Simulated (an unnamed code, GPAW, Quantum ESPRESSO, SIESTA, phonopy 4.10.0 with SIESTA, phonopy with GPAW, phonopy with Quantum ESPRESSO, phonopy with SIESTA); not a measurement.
# ZrSnSe3 (Pm-3m): modes at Γ in several programs, part 3 of 3

Is this structure of ZrSnSe3 (Pm-3m) stable at the zone centre, and do the programs agree?

Quantum ESPRESSO 7.5; DFT LDA, plane waves, GBRV ultrasoft pseudopotentials (first level; the others are named where they enter).

So far, highest optical zone-centre mode (no LO-TO term) (cm⁻¹): step 5 (from forces to phonons, Quantum ESPRESSO LDA (own cell)) 263; step 8 (force constants by phonopy, GPAW LDA (own cell)) 257; step 12 (force constants by phonopy, SIESTA PBEsol DZP (own cell)) 281.

The structure was built from a prototype and need not be the compound's stable phase.

## (14) Displaced cells, SIESTA PBEsol SZP

Strictly confined atomic orbitals (SZP) keep the basis small; forces then carry an error of the basis and a ripple from the real-space grid.

This step: DFT PBEsol, numerical atomic orbitals (SZP), PseudoDojo norm-conserving pseudopotentials converted to PSML (SIESTA 5.4.2).

File forces.py:

```python
import os
import numpy as np
from ase.io import read, write
from ase.units import Rydberg
from ase.calculators.siesta import Siesta
from ase.calculators.siesta.parameters import Species
from glob import glob

def calculator(label):
    return Siesta(label='siesta', directory=label, command='mpirun -n 4 siesta < PREFIX.fdf > PREFIX.out', xc='PBEsol', basis_set='SZP',
                  energy_shift=0.02 * Rydberg, mesh_cutoff=800 * Rydberg, spin='non-polarized', pseudo_path=os.path.abspath('pseudo'), symlink_pseudos=True,
                  species=[Species(symbol=e, basis_set='SZP', pseudopotential=e + '.psml') for e in ['Sn', 'Zr', 'Se']],
                  fdf_arguments={'kgrid.MonkhorstPack': ['8 0 0 0.0', '0 8 0 0.0', '0 0 8 0.0'], 'SCF.DM.Tolerance': 1e-6, 'MaxSCFIterations': 200, 'SCF.MustConverge': True,
                                 'ElectronicTemperature': '0.1 eV', 'SCF.Mixer.Weight': 0.2, 'SCF.Mixer.History': 8, 'Diag.ParallelOverK': True,
                                 'Grid.CellSampling': ['0.5 0.5 0.0', '0.5 0.0 0.5', '0.0 0.5 0.5']})

forces = []
for name in sorted(glob('POSCAR-*')):
    atoms = read(name, format='vasp')
    atoms.calc = calculator(name.replace('POSCAR', 'disp'))
    forces.append(atoms.get_forces())
    print(name, 'energy', round(atoms.get_potential_energy(), 6), 'eV  largest force', round(float(abs(forces[-1]).max()), 5), 'eV/A', flush=True)
np.save('forces.npy', np.array(forces))
```

File POSCAR:

```
Sn Zr Se
 1.0000000000000000
     5.0986458000000026    0.0000000000000000    0.0000000000000000
     0.0000000000000000    5.0986458000000026    0.0000000000000000
     0.0000000000000000    0.0000000000000000    5.0986458000000026
 Sn  Zr  Se 
   1   1   3
Direct
  0.0000000000000000  0.0000000000000000  0.0000000000000000
  0.5000000000000000  0.5000000000000000  0.5000000000000000
  0.5000000000000000  0.5000000000000000  0.0000000000000000
  0.5000000000000000  0.0000000000000000  0.5000000000000000
  0.0000000000000000  0.5000000000000000  0.5000000000000000
```

File displace.py:

```python
import phonopy
from phonopy.interface.calculator import read_crystal_structure, write_supercells_with_displacements

cell, info = read_crystal_structure('POSCAR', interface_mode='vasp')
ph = phonopy.Phonopy(cell, supercell_matrix=[1, 1, 1], primitive_matrix='P')
ph.generate_displacements(distance=0.03)
write_supercells_with_displacements('vasp', ph.supercell, ph.supercells_with_displacements)
ph.save('phonopy_disp.yaml')
print(len(ph.supercells_with_displacements), 'displaced supercells of', len(ph.supercell), 'atoms')
```

Run with:

```
$ python displace.py
$ python forces.py
```

Log:

```text
POSCAR-001 energy -13393.472616 eV  largest force 0.10026 eV/A
POSCAR-002 energy -13393.467916 eV  largest force 0.39177 eV/A
POSCAR-003 energy -13393.46732 eV  largest force 0.39081 eV/A
```

Numbers from this step:

- net force left over, by displaced cell: 4.00e-5, 2.00e-5, 5.70e-4 eV/Å

The largest force components lie between 0.10 and 0.39 eV/Å.

## (15) From forces to phonons, SIESTA PBEsol SZP

File phonons.py:

```python
import numpy as np
import phonopy

ph = phonopy.load('phonopy_disp.yaml', produce_fc=False, is_nac=False)
f = np.load('forces.npy')
ph.forces = f - f.mean(axis=1, keepdims=True)
ph.produce_force_constants()
ph.symmetrize_force_constants()
ph.run_qpoints([[0, 0, 0]])
print('THz', np.round(ph.qpoints.frequencies[0], 3))
ph.set_irreps([0, 0, 0], degeneracy_tolerance=0.05)
ph.show_irreps()
```

Run with:

```
$ python phonons.py
```

Log:

```text
THz [-3.531 -3.531 -3.531 -2.778 -2.778 -2.778 -2.284 -2.284 -2.284  0.
  0.     0.     9.136  9.136  9.136]

-------------------------------
  Irreducible representations
-------------------------------
q-point: [0. 0. 0.]
Point group: m-3m
Point group at q-point: m-3m

Original rotation matrices:

     1         2         3         4         5         6
 --------  --------  --------  --------  --------  --------
  1  0  0  -1  0  0   0 -1  0   0  1  0  -1  0  0   1  0  0
  0  1  0   0 -1  0   1  0  0  -1  0  0   0 -1  0   0  1  0
  0  0  1   0  0 -1   0  0  1   0  0 -1   0  0  1   0  0 -1

     7         8         9        10        11        12
 --------  --------  --------  --------  --------  --------
[...]
13        14        15        16        17        18
 --------  --------  --------  --------  --------  --------
[...]
37        38        39        40        41        42
[...]
43        44        45        46        47        48
[...]
Transformation matrix:

 1.000  0.000  0.000
 0.000  1.000  0.000
[...]
C2        sgd       C3        S6        C4        S4
[...]
C3        S6        C2        sgd       C3        S6
[...]
C4        S4        C3        S6        C4        S4
[...]
C3        S6        C2        sgd       C3        S6
 --------  --------  --------  --------  --------  --------
[...]
C2        sgd       C3        S6        C4        S4
 --------  --------  --------  --------  --------  --------
[...]
0  0 -1   0  0  1   0  0 -1   0  0  1   0  0 -1   0  0  1
  0 -1  0   0  1  0  -1  0  0   1  0  0   0  1  0   0 -1  0

Character table:

  1 (  -3.531): T1u
    ( 3,   0.0) ( 3, 180.0) ( 1,   0.0) ( 1, 180.0) ( 1, 180.0) ( 1,   0.0)
    ( 1,   0.0) ( 1, 180.0) ( 1, 180.0) ( 1,   0.0) ( 1, 180.0) ( 1,   0.0)
    ( 1, 180.0) ( 1,   0.0) ( 1, 180.0) ( 1,   0.0) ( 0,   0.0) ( 0,   0.0)
[...]
4 (  -2.778): T2u
[...]
7 (  -2.284): T1u
[...]
10 (  -0.000): T1u
[...]
13 (   9.136): T1u
[...]
( 0,   0.0) ( 0,   0.0) ( 1, 180.0) ( 1,   0.0) ( 0,   0.0) ( 0,   0.0)
    ( 1, 180.0) ( 1,   0.0) ( 0,   0.0) ( 0,   0.0) ( 1,   0.0) ( 1, 180.0)
```

Numbers from this step:

```
highest optical zone-centre mode (no LO-TO term) : 304.7 cm⁻¹
lowest optical zone-centre mode                  : -117.8 cm⁻¹
```

No LO-TO term; unit eigenvectors of the mass-weighted matrix. Modes at Γ, with each element's share of the kinetic energy (negative means imaginary):

| mode | frequency (cm⁻¹) | symmetry | Sn % | Zr % | Se % |
| --- | --- | --- | --- | --- | --- |
| 1 | -117.8 | T1u | 42 | 5 | 52 |
| 2 | -117.8 | T1u | 42 | 5 | 53 |
| 3 | -117.8 | T1u | 42 | 5 | 53 |
| 4 | -92.7 | T2u | 0 | 0 | 100 |
| 5 | -92.7 | T2u | 0 | 0 | 100 |
| 6 | -92.7 | T2u | 0 | 0 | 100 |
| 7 | -76.2 | T1u | 31 | 47 | 22 |
| 8 | -76.2 | T1u | 31 | 47 | 22 |
| 9 | -76.2 | T1u | 31 | 47 | 22 |
| 10 | 0.0 | T1u | 27 | 20 | 53 |
| 11 | 0.0 | T1u | 27 | 20 | 53 |
| 12 | 0.0 | T1u | 27 | 20 | 53 |
| 13 | 304.7 | T1u | 0 | 27 | 73 |
| 14 | 304.7 | T1u | 0 | 27 | 73 |
| 15 | 304.7 | T1u | 0 | 27 | 73 |

The highest optical mode goes from 263 cm⁻¹ in the first level to 305 cm⁻¹ in the same cell, which was relaxed with LDA and not with PBEsol.

## (16) The two compared: Quantum ESPRESSO LDA GBRV ultrasoft 40 (own cell) and SIESTA PBEsol SZP

Numbers from this step:

```
root-mean-square difference : 22.62 cm⁻¹
largest difference          : 42.12 cm⁻¹
```

Optical modes, paired by symmetry label. Frequencies side by side, by row:

| q (reciprocal lattice) | mode | Quantum ESPRESSO LDA GBRV ultrasoft 40 (own cell) (cm⁻¹) | SIESTA PBEsol SZP (cm⁻¹) |
| --- | --- | --- | --- |
| 0 0 0 | 1 | -110.3 | -117.8 |
| 0 0 0 | 2 | -110.3 | -117.8 |
| 0 0 0 | 3 | -110.3 | -117.8 |
| 0 0 0 | 4 | -85.97 | -92.67 |
| 0 0 0 | 5 | -85.97 | -92.67 |
| 0 0 0 | 6 | -85.97 | -92.67 |
| 0 0 0 | 7 | -63.05 | -76.18 |
| 0 0 0 | 8 | -63.05 | -76.18 |
| 0 0 0 | 9 | -63.05 | -76.18 |
| 0 0 0 | 13 | 262.6 | 304.7 |
| 0 0 0 | 14 | 262.6 | 304.7 |
| 0 0 0 | 15 | 262.6 | 304.7 |

The largest difference on the solved modes is 42.1 cm⁻¹, 16 % of the first level's highest frequency, on a mode that goes from 263 to 305 cm⁻¹.

## (17) All levels side by side

Results are set side by side.

Optical modes at the zone centre, no LO-TO term. Levels:

| level | volume (Å³/atom) | highest (cm⁻¹) | median (cm⁻¹) | lowest optical (cm⁻¹) | imaginary modes |
| --- | --- | --- | --- | --- | --- |
| Quantum ESPRESSO LDA GBRV ultrasoft 40 (own cell) | 26.51 | 262.6 | -74.5 | -110.3 | 9 |
| GPAW LDA 600 (own cell) | 26.53 | 257.2 | -74.1 | -110.6 | 9 |
| SIESTA PBEsol DZP (own cell) | 26.62 | 281.2 | -79.8 | -117.5 | 9 |
| SIESTA PBEsol SZP | 26.51 | 304.7 | -84.4 | -117.8 | 9 |

The highest mode spans 257.2 to 304.7 cm⁻¹ over the rows.

## (18) Outcome

| Quantity | Value |
| --- | --- |
| space group after relaxation | Pm-3m |
| highest and lowest optical mode, Quantum ESPRESSO LDA GBRV ultrasoft 40 (own cell) | 263 and -110 cm⁻¹ |
| highest and lowest optical mode, GPAW LDA 600 (own cell) | 257 and -111 cm⁻¹ |
| highest and lowest optical mode, SIESTA PBEsol DZP (own cell) | 281 and -118 cm⁻¹ |
| highest and lowest optical mode, SIESTA PBEsol SZP | 305 and -118 cm⁻¹ |
| highest optical zone-centre mode (no LO-TO term) (first level) | 262.6 cm⁻¹ |

**Reading.** With Quantum ESPRESSO LDA the optical modes of ZrSnSe3 at the zone centre run from 110i to 263 cm⁻¹, so the structure is a saddle point at this level. In the first level's cell, SIESTA PBEsol SZP misses Quantum ESPRESSO LDA GBRV ultrasoft 40 by 8.6 % of its highest frequency (root mean square). Each in its own relaxed cell, GPAW LDA 600 misses Quantum ESPRESSO LDA GBRV ultrasoft 40 by 1.0 %, and SIESTA PBEsol DZP, the farthest, misses it by 4.7 % of its highest frequency (root mean square). Of the further levels SIESTA PBEsol DZP (own cell) and SIESTA PBEsol SZP stand closest, 4.9 % apart by the same measure. Imaginary modes count as negative numbers here; near zero a small change of the force constants moves a frequency far, so these shares overstate differences in soft modes and another measure could rank the levels otherwise. Every level has imaginary modes at the zone centre, so this structure is a saddle point. These are harmonic frequencies at zero temperature: anharmonic shifts and linewidths and thermal expansion are left out. In a metal the frequencies hang on the k mesh and the smearing, most of all near Kohn anomalies. The unnamed code's run uses PAW files made for PBE under another functional. The structure is a hypothetical one, built on a prototype. The electrons are smeared by 0.1 eV in the forces, which acts like an electron temperature; in a metal or semimetal, modes can move by several per cent with it and with the k mesh.

[Host names and launcher messages were left out of these logs when they were recorded.]

[Logs are printed without paths, hosts, clocks, repeated set-up lines and the standing remarks that a program may print on its own settings, such as how far it seeks lower states.]

[Hosts, paths, dates, database ids (printed as entryN), source tags and the programs' standing remarks are cut or masked in the printed files.]
